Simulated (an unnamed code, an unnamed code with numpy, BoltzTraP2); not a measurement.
# CdGeS2 (invented, CuAu-ordered zincblende type): polar coupling, polarons and model mobilities

Estimate the carrier mobilities of CdGeS2 (invented, CuAu-ordered zincblende type) from masses, dielectric constants, phonons and deformation potentials. The cell was relaxed beforehand at this level; its volume lies 22.0 % over that of the starting entry.

Program: the unnamed code. Level of theory: DFT PBEsol, scalar-relativistic, plane waves, PAW. Results are calculated unless marked as measured.

## Step 1: Set-up

It takes space group P-4m2 (No. 115, tetragonal). Conventional cell: a = 4.214 Å, b = 4.214 Å, c = 5.853 Å, α = 90.00°, β = 90.00°, γ = 90.00°. Cd has 4 S at 2.54 Å nearest. Ge has 4 S at 2.59 Å nearest. S has 2 Cd at 2.54 Å and 2 Ge at 2.59 Å nearest. Farther neighbours and most contacts between anions are not listed.

## Step 2: Tighter thresholds

The runs that follow take small differences, which need a base closer to rest than an ordinary relaxation gives.

The input, input.yaml:

```yaml
crystal:
  lattice:
    - [4.2140418264, 0.0, 0.0]
    - [0.0, 4.2140418264, 0.0]
    - [0.0, 0.0, 5.8531716067]
  atoms:
    - { symbol: Cd, position: [0.0, 0.0, 0.0] }
    - { symbol: Ge, position: [0.5, 0.5, 0.5] }
    - { symbol: S, position: [0.0, 0.5, 0.2413511936] }
    - { symbol: S, position: [0.5, 0.0, 0.7586488064] }
kpoints:
  mp_grid: { grid: [8, 8, 6] }
hamiltonian:
  xc: pbesol
scf:
  occupations: { method: gaussian, width: 0.01 }
output:
  forces: true
  stress: true
  eigenvalues: true
relax:
  adjacent_minimum: "off"
  f_tol: 0.001
  max_steps: 60
  cell: { stress_tol: 0.01 }
```

Started as:

```
> dft run input.yaml --threads 2 --pin off --max-ram 5120MiB --backend cpu --events-out ev --progress --plain --runs-dir out
```

Numbers of over 12 decimals in the logs are rounded to 6 here.

The program printed:

```text
Engine: dft, x86_64-unknown-linux-gnu
Pseudopotentials: kind: paw
Pseudopotential: Cd, paw, valence charge 20, recommended cutoff 420 eV (normal), Cd.paw
Pseudopotential: Ge, paw, valence charge 14, recommended cutoff 420 eV (normal), Ge.paw
Pseudopotential: S, paw, valence charge 6, recommended cutoff 420 eV (normal), S.paw
Functional definition: PBEsol
  exchange = pbesol_x
[...]
F+E_penalty+E_count = -14208.35076175 eV   max|allowed force component| = 4.751e-4 eV/Å   (the final SCF, on the basis selected at the relaxed cell)
  cell:  # Å, volume = 103.8615 Å³
    - [4.212677, 0.0, 0]
    - [0.0, 4.212677, 0.0]
    - [0, 0.0, 5.852460]
  atoms:
    - { symbol: Cd, position: [0, 0.0, 0] }
    - { symbol: Ge, position: [0.500000, 0.500000, 0.5] }
    - { symbol: S, position: [0, 0.500000, 0.241439] }
    - { symbol: S, position: [0.500000, 0.0, 0.758561] }
[key lines of the parts left out:]
SCF converged after 6 iterations
Free energy (F): -14208.350762 eV
Fermi energy:    6.888467 eV
P = ⅓ Tr σ = 0.0019 GPa (0.019 kbar)
```

Elapsed: 17 s, on 2 threads of Intel Xeon Platinum 8488C (Sapphire Rapids), shared host; peak memory 0.52 GiB; 34 s of CPU time.

Little changed from the start: no atom moved by 0.005 Å and no cell edge by 0.1 %.

Numbers from this step:

| Quantity | Value |
| --- | --- |
| free energy | -14208.3508 eV |
| pressure | 0.001901 GPa |
| energy per atom | -3552.0877 eV |
| volume per atom | 25.97 Å³ |
| VBM k | -0.5, -0.5, -0.5 |
| CBM k | 0, 0, -0.5 |
| gap on the ground-state mesh | 0.1754 eV |
| direct gap on the ground-state mesh | 1.028 eV |

## Step 3: Effective masses

Central differences along 13 directions give the curvature at each extremum. Two step lengths are used, which the caption names.

The input, input.yaml:

```yaml
crystal:
  lattice:
    - [4.2126765512, 0.0, 0.0]
    - [0.0, 4.2126765512, 0.0]
    - [0.0, 0.0, 5.8524602275]
  atoms:
    - { symbol: Cd, position: [0.0, 0.0, 0.0] }
    - { symbol: Ge, position: [0.5, 0.5, 0.5] }
    - { symbol: S, position: [0.0, 0.5, 0.2414390159] }
    - { symbol: S, position: [0.5, 0.0, 0.7585609841] }
kpoints:
  mp_grid: { grid: [8, 8, 6] }
hamiltonian:
  xc: pbesol
scf:
  occupations: { method: gaussian, width: 0.01 }
  n_extra_bands: 10
output:
  eigenvalues: true
  eigenstates:
    kpoints:
      - [0.0, 0.0, -0.5]
      - [0.005363746, 0.0, -0.5]
      - [0.0, 0.005363746, -0.5]
      - [0.0, 0.0, -0.492548416]
      - [0.003792741, 0.003792741, -0.5]
      - [0.003792741, -0.003792741, -0.5]
      - [0.003792741, 0.0, -0.494730935]
      - [0.003792741, 0.0, -0.505269065]
      [... 257 more points cut here ...]
checkpoint:
  read: start.run
  write: ck
  compress: false
  write_wavefunctions: false
  write_every: 100000
```

The program printed:

```text
Warning: checkpoint.read: basis.xc_grid differs: saved 2, current 1 (points along each axis for each point of the dense box; where the key is left out runs that use forces, runs that use the stress, dielectric runs by a finite field, finite-displacement phonons, runs of phonons.displacement_patterns under a GGA or a meta-GGA, phonons by method: dfpt, dielectric runs by the response, runs on support functions, runs on [...]
[...]
--- Band table (eV; the first three rows and the last of 60) ---
  k-point 0: bands = [... 19 lower, 3.9591, 4.6305, 4.6788, 4.6788, 7.0452, 7.9145, 9.1144, 9.1144, ... 6 higher]
  k-point 1: bands = [... 19 lower, 3.3725, 4.5264, 4.5264, 5.1578, 7.0714, 8.0526, 9.2862, 9.2862, ... 6 higher]
  k-point 2: bands = [... 19 lower, 3.0112, 4.1872, 4.1872, 5.7165, 7.0452, 8.4930, 9.5957, 9.6504, ... 6 higher]
  k-point 59: bands = [... 19 lower, 2.4894, 2.4894, 2.8380, 6.8008, 9.0313, 9.0313, 10.6362, 11.1718, ... 6 higher]
[key lines of the parts left out:]
SCF converged after 2 iterations
Free energy (F): -14208.350850 eV
Fermi energy:    6.888499 eV
```

Run time: 21 s. Hardware: 2 threads; peak memory 0.72 GiB; 41 s of CPU time.

Numbers from this step:

| Item | Value |
| --- | --- |
| gap | 0.1754 eV |
| least direct gap at the extrema | 1.028 eV |

Principal masses from central differences at 0.008 and 0.03 1/Å; none where several bands meet, where no mass tensor could be fitted or where the gap at the point is too small for a parabola. Band extrema:

| band | point | k1 | k2 | k3 | valleys in the zone | degeneracy | E - E_VBM (eV) | direct gap there (eV) | m1 (m_e) | m2 (m_e) | m3 (m_e) | DOS mass of one valley (m_e) | conductivity mass (m_e) | non-parabolicity (1/eV) |
| --- | --- | --- | --- | --- | --- | --- | --- | --- | --- | --- | --- | --- | --- | --- |
| conduction | Z | 0 | 0 | -0.5 | 1 | 1 | 0.1754 | 1.028 | 0.435 | 0.435 | 1.18 | 0.607 | 0.551 | - |
| conduction | Γ | 0 | 0 | 0 | 1 | 1 | 0.2444 | 2.366 | 0.365 | 0.365 | 3.16 | 0.749 | 0.518 | - |
| conduction | M | -0.5 | -0.5 | 0 | 1 | 2 | 0.5611 | 1.321 | - | - | - | - | - | - |
| valence | A | -0.5 | -0.5 | -0.5 | 1 | 1 | 0 | 2.231 | 0.543 | 0.848 | 0.848 | 0.731 | 0.714 | - |
| valence | (0.23,-0.5,0) | 0.2258 | -0.5 | 0 | 4 | 1 | -0.4096 | 1.75 | 0.476 | 0.639 | 9.95 | 1.45 | 0.796 | - |

The refined gap is 0.175 eV, within a few meV of the value on the ground-state mesh.

## Step 4: Deformation potentials

Levels of different cells share no zero. Differences between bands need none; single edges are taken against the potential at the nuclei and a deep semicore band.

This step: DFT PBEsol, scalar-relativistic, plane waves, PAW (unnamed code with numpy post-processing).

Numbers from this step:

| Property | Result |
| --- | --- |
| modulus for uniform scaling (Voigt) | 52.5 GPa |
| conduction volume potential | -1.465 eV, from the deepest semicore band |
| valence volume potential | -4.763 eV, from the deepest semicore band |
| longitudinal constants | 62.4, 62.4, 53.3 GPa, along x, y and z of the run's Cartesian frame, ions relaxed |
| effective acoustic potentials | 1.4, 6.49 eV, electrons and holes, as the scattering model takes them: the volume part, with a shear part where a uniaxial potential or b and d were obtained; below cubic symmetry the r.m.s. over the strain directions that were run, each counted once |
| bulk modulus | 51.7 GPa |
| volume deformation potential of the gap | 3.299 eV, dE_gap/dlnV |
| pressure coefficient of the gap | -98.7 meV/GPa |

Central differences at +-0.005; hydro per unit volume strain; mean over a degenerate set; potential at the nuclei: smooth potential under a Gaussian of 0.2 Å, mean over atoms; neither reference gives absolute potentials. Deformation, by row:

| strain | band | point | kx (Å⁻¹) | ky (Å⁻¹) | kz (Å⁻¹) | dE/d(strain), from the electrostatic potential at the nuclei (eV) | the same from the deepest semicore band (eV) | lowest branch less the mean (eV) | highest branch less the mean (eV) |
| --- | --- | --- | --- | --- | --- | --- | --- | --- | --- |
| hydro | conduction | Z | 0 | 0 | -0.537 | -0.742 | -1.465 | - | - |
| hydro | conduction | Γ | 0 | 0 | 0 | 0.446 | -0.277 | - | - |
| hydro | conduction | M | -0.746 | -0.746 | 0 | 0.21 | -0.512 | 0 | 0 |
| hydro | valence | A | -0.746 | -0.746 | -0.537 | -4.041 | -4.763 | - | - |
| xx | conduction | Z | 0 | 0 | -0.537 | -1.143 | -1.644 | - | - |
| xx | conduction | Γ | 0 | 0 | 0 | -0.743 | -1.244 | - | - |
| xx | conduction | M | -0.746 | -0.746 | 0 | 0.927 | 0.426 | -1.583 | 1.583 |
| xx | valence | A | -0.746 | -0.746 | -0.537 | -2.276 | -2.777 | - | - |
| zz | conduction | Z | 0 | 0 | -0.537 | 0.062 | -1.106 | - | - |
| zz | conduction | Γ | 0 | 0 | 0 | 2.848 | 1.68 | - | - |
| zz | conduction | M | -0.746 | -0.746 | 0 | -1.218 | -2.386 | 0 | 0 |
| zz | valence | A | -0.746 | -0.746 | -0.537 | -7.582 | -8.75 | - | - |

One per cent more volume, by uniform scaling, moves the gap of 0.18 eV by +33 meV.

## Step 5: Linear response at Γ

The response to fields and displacements at Γ gives ε∞, the Born charges and the optical modes.

This step: DFT PBEsol, scalar-relativistic, plane waves, PAW (unnamed code).

input.yaml, the sections that differ from step 3:

```yaml
scf:
  occupations: { method: fixed }
output:
  eigenvalues: true
phonons:
  method: dfpt
  dielectric: true
  rigid_motions: translations
# crystal, kpoints, hamiltonian: as in step 3
# checkpoint: removed
```

The program printed:

```text
[...]
Crystal: 4 atoms, lattice volume = 103.862 Å³
Basis set: ecut = 420 eV, 1983 PW (Γ), exchange–correlation on 60×60×80 points (8 copies of the dense FFT grid, shifted against one another)
Bands: 28, of which v1, the nominal top of the filled ones, is band 23 counted from 1 (22 counted from 0)
Symmetry: 8 space group operations
k-points: 196 of 384 (irreducible under 1 space group operation, time reversal used)
[...]
optical modes at Γ + LO–TO along q̂ = [1.0000, 0.0000, 0.0000]:
      ω (cm⁻¹)  modes    IR ((D/Å)²/amu)
[...]
optical modes at Γ + LO–TO along q̂ = [0.0000, 1.0000, 0.0000]:
      ω (cm⁻¹)  modes    IR ((D/Å)²/amu)
[...]
optical modes at Γ + LO–TO along q̂ = [0.0000, 0.0000, 1.0000]:
      ω (cm⁻¹)  modes    IR ((D/Å)²/amu)
[...]
171.10      2            13.2333
        232.73      2            10.7284
        248.15      1             0.0000
        258.28      1             9.4864
[key lines of the parts left out:]
SCF converged after 10 iterations
Free energy (F): -14208.350762 eV
Fermi energy:    6.800767 eV
```

Wall time 3.5 min (2 threads); peak memory 2.3 GiB.

Numbers from this step:

| Property | Result |
| --- | --- |
| point group | -42m |

ε∞:

```
8.70 0.00 0.00
0.00 8.70 0.00
0.00 0.00 8.22
```

ε₀ (ions relaxed, fixed cell):

```
26.10  0.00  0.00
 0.00 26.10  0.00
 0.00  0.00 12.78
```

Born charge (rows field, columns displacement) (e), principal values of the symmetric part by kind of site:

```csv
atom,atoms with these values,low,middle,high,mean
Cd1,1,2.01,2.01,2.42,2.15
Ge2,1,2.00,2.78,2.78,2.52
S3,2,-3.29,-2.21,-1.50,-2.33
```

In full for S3:

```
-3.29  0.00  0.00
 0.00 -1.50  0.00
 0.00  0.00 -2.21
```

Transverse modes. Infrared lines, with heights relative to the strongest:

```csv
position (cm⁻¹),label,"IR intensity ((D/A)^2/amu), degenerate modes summed, relative"
36,E,10
147,B2,0.4
171,E,100
208,B2,71
233,E,81
248,A1,0.0
```

No LO-TO term; unit eigenvectors of the mass-weighted matrix. The modes at Γ (shares of kinetic energy by element, %):

```
mode  frequency (cm⁻¹)  symmetry  Cd %  Ge %  S %
   1               0.0         -    45    29   26
   2               0.0         -    45    29   26
   3               0.0         -    45    29   26
   4              36.1         E    35    30   35
   5              36.1         E    35    30   35
   6             147.3        B2    46    53    1
   7             171.1         E     4    36   60
   8             171.1         E     4    36   60
   9             207.5        B2     9    18   73
  10             232.7         E    16     4   80
  11             232.7         E    16     4   80
  12             248.1        A1     0     0  100
```

Displacements in mode 5 (36.1 cm⁻¹), the largest set to 1:
```
Cd1 -0.10  0.59  0.00
Ge2  0.12 -0.69  0.00
S3   0.18  0.49  0.00
S4  -0.09 -1.00  0.00
```

Displacements in mode 12 (248.1 cm⁻¹), the largest set to 1:
```
Cd1  0.00  0.00  0.00
Ge2  0.00  0.00  0.00
S3   0.00  0.00  1.00
S4   0.00  0.00 -1.00
```

The ions raise the dielectric constant from 8.54 to 21.7, as means over the axes. At Γ itself the modes leave out the LO-TO term; with it the longitudinal polar modes lie above their transverse partners.

## Step 6: Polaron and mobility models

The masses and dielectric data now enter closed formulas: Feynman's polaron for polar coupling, and, with the potentials and the stiffness, relaxation times for acoustic, polar and impurity scattering.

This step: DFT PBEsol, scalar-relativistic, plane waves, PAW (unnamed code with numpy post-processing).

This step gave:

- electron hydrogenic level: 16 meV, effective-mass donor or acceptor, conductivity mass and static constant
- electron bohr radius: 20.8 Å
- hole hydrogenic level: 20.7 meV, effective-mass donor or acceptor, conductivity mass and static constant
- hole bohr radius: 16.1 Å
- Fröhlich estimate of the gap shift: -71.7 meV, zero-point, weak-coupling estimate
- Wannier exciton binding: 58, 9.02 meV, with eps_inf and with eps_static

Parabolic valleys; elastic rates added, polar scattering with in-scattering (Rode's ladder). Electrons at 300 K, model:

| n = N_ionised (cm^-3) | mobility (cm²/Vs) | \|S\| (uV/K) | conductivity (S/cm) | power factor (uW/cm K²) |
| --- | --- | --- | --- | --- |
| 1.00e15 | 62.2 | 1006 | 0.00996 | 0.0101 |
| 1.00e16 | 62 | 808 | 0.0994 | 0.0649 |
| 1.00e17 | 61.2 | 611 | 0.981 | 0.366 |
| 1.00e18 | 57.7 | 419 | 9.25 | 1.63 |
| 1.00e19 | 51.9 | 240 | 83.2 | 4.8 |
| 1.00e20 | 59.4 | 92 | 952 | 8.01 |

Parabolic valleys; elastic rates added, polar scattering with in-scattering (Rode's ladder). Holes at 300 K, model:

```csv
n = N_ionised (cm^-3),mobility (cm²/Vs),|S| (uV/K),conductivity (S/cm),power factor (uW/cm K²)
1.00e15,35.4,1025,0.00567,0.00596
1.00e16,35.4,827,0.0566,0.0387
1.00e17,35,629,0.561,0.222
1.00e18,33.4,436,5.35,1.02
1.00e19,30.1,253,48.1,3.08
1.00e20,29.9,99,479,4.69
```

Isotropic Froehlich model, one effective LO mode; binding, v, w, mass and radius near 0 K, while the mobility takes v and w at 300 K. Polarons, by row:

```
 carrier  Froehlich alpha  alpha hw (meV)  Feynman binding energy (meV)     v     w  model mass v²/w² (band masses)  radius (Å)  Hellwarth mobility at 300 K (cm²/Vs)
electron             1.21            34.2                          34.9  3.09  2.79                            1.23        34.2                                  44.6
    hole             1.33            37.5                          38.4   3.1  2.77                            1.25        29.7                                  30.7
```

300 K, model. Table of mobility by carriers; values in cm²/Vs:

| carriers (cm^-3) | electron, mobility | hole, mobility |
| --- | --- | --- |
| 1.0e15 | 62.2 | 35.4 |
| 1.0e16 | 62 | 35.4 |
| 1.0e17 | 61.2 | 35 |
| 1.0e18 | 57.7 | 33.4 |
| 1.0e19 | 51.9 | 30.1 |
| 1.0e20 | 59.4 | 29.9 |

Models at n = N_ionised = 1e16 cm^-3; no intervalley or optical deformation scattering. Table of electron mobility by temperature; values in cm²/Vs:

```csv
temperature (K),Hellwarth polaron,acoustic,polar optical,impurity,total
100,229,36900,829,33300,754
150,100,20100,231,54400,224
200,67,13100,119,77700,117
300,44.6,7110,62.8,1.3e5,62
400,35.8,4620,46.7,1.9e5,46.1
500,31,3300,39.2,2.5e5,38.6
700,25.6,1990,31.8,3.9e5,31.1
```

Models at n = N_ionised = 1e16 cm^-3; no intervalley or optical deformation scattering. Hole mobility against temperature; values in cm²/Vs:

```
temperature (K)  Hellwarth polaron  acoustic  polar optical  impurity  total
            100                157      1000            582     27400    333
            150               68.6       546            162     44900    120
            200               45.9       355           83.6     64300   66.2
            300               30.7       193           44.1     1.1e5   35.4
            400               24.7       125           32.8     1.6e5   25.3
            500               21.4      89.7           27.5     2.1e5   20.2
            700               17.7      54.2           22.3     3.2e5   14.8
```

Formulas: α = (e²/4πε₀ħ)(1/ε∞ − 1/ε₀)√(m/2ħω) with the density-of-states mass of one valley; Feynman's variational v and w at temperature (Ōsaka), with Hellwarth's mobility on the conductivity mass; acoustic rate ∝ D² kT g(E)/C; Brooks–Herring impurities; elastic rates added at each energy, and the polar term solved with its in-scattering on Rode's ladder of energies E ± ħω; hydrogenic level 13.6 eV · m/ε₀² on the conductivity mass. The relaxation-time rows were computed again from the same inputs, since a first pass had left out the in-scattering and read low.

The models took:

| Property | Result |
| --- | --- |
| masses from | DFT PBEsol, scalar-relativistic, plane waves, PAW  |
| coupling from | DFT PBEsol, scalar-relativistic, plane waves, PAW  |
| ε∞ | 8.54  |
| ε static | 21.66  |
| LO energy | 28.16 meV, effective (Hellwarth-Biaggio B) |
| longitudinal modulus | 59.4 GPa |
| potential reference | deepest semicore band  |
| electron DOS mass | 0.607 m_e, one valley and band |
| electron conductivity mass | 0.551 m_e |
| electron valleys or bands | 1  |
| electron deformation potential | 1.4 eV (0.5 at least) |
| hole DOS mass | 0.731 m_e, one valley and band |
| hole conductivity mass | 0.714 m_e |
| hole valleys or bands | 1  |
| hole deformation potential | 6.49 eV (0.5 at least) |

## Step 7: Summary of results

| Quantity | Value |
| --- | --- |
| electron polaron | α = 1.21, binding 34.9 meV, Hellwarth mobility (polar modes) 44.6 cm²/Vs at 300 K |
| hole polaron | α = 1.33, binding 38.4 meV, Hellwarth mobility (polar modes) 30.7 cm²/Vs at 300 K |
| electron mobility, model, 300 K, 1e17 cm⁻³ | 61.2 cm²/Vs |
| hole mobility, model, 300 K, 1e17 cm⁻³ | 35 cm²/Vs |
| electron hydrogenic level | 16 meV, effective-mass donor or acceptor, conductivity mass and static constant |
| electron bohr radius | 20.8 Å |
| hole hydrogenic level | 20.7 meV, effective-mass donor or acceptor, conductivity mass and static constant |
| hole bohr radius | 16.1 Å |
| Fröhlich estimate of the gap shift | -71.7 meV, zero-point, weak-coupling estimate |
| Wannier exciton binding | 58, 9.02 meV, with eps_inf and with eps_static |

The relaxation-time mobilities include in-scattering, computed again from the inputs after a first pass without it. Both carriers couple with intermediate strength, and form large polarons of raised mass. The continuum model cannot tell whether a carrier traps itself on a few atoms, as holes do in many halides and oxides. With so small a gap the lightly doped rows ignore the carriers excited across it. Two models stand side by side: the polaron model dresses the carrier and counts polar modes alone, while the relaxation-time model keeps the bare mass and adds acoustic and impurity scattering, so their mobilities need not agree. Hellwarth's formula also reads low where kT is well under the phonon energy, by about 3kT/2ħω. For electrons at 300 K and 1e16 cm⁻³ the polar optical scattering limits the model's mobility. For holes at 300 K and 1e16 cm⁻³ the polar optical scattering limits the model's mobility. The pressure coefficient in the table follows from the strain along each axis, since pressure strains this cell unevenly. These are closed-form models on parabolic, isotropic bands, good for trends. They leave out intervalley, optical deformation and piezoelectric scattering, so where polar coupling is weak the mobilities can be several times too high, for holes up to ten times. Semilocal functionals usually give gaps that are too small, and light masses that are too light along with them. Spin–orbit coupling is left out, which can shift and split bands of the heavier elements. The structure was built on a prototype and is not known to exist; its stability against other structures was not tested. Below cubic symmetry pressure strains the axes unequally, so the pressure coefficient is built from the potentials along the axes and differs from −a/B.

[Launcher and loader lines and one remark on files are left out of these logs.]

[Logs are printed without paths, hosts, clocks, repeated set-up lines and the standing remarks that a program may print on its own settings, such as how far it seeks lower states.]

[Hosts, paths, dates, database ids (printed as entryN), source tags and the programs' standing remarks are cut or masked in the printed files.]
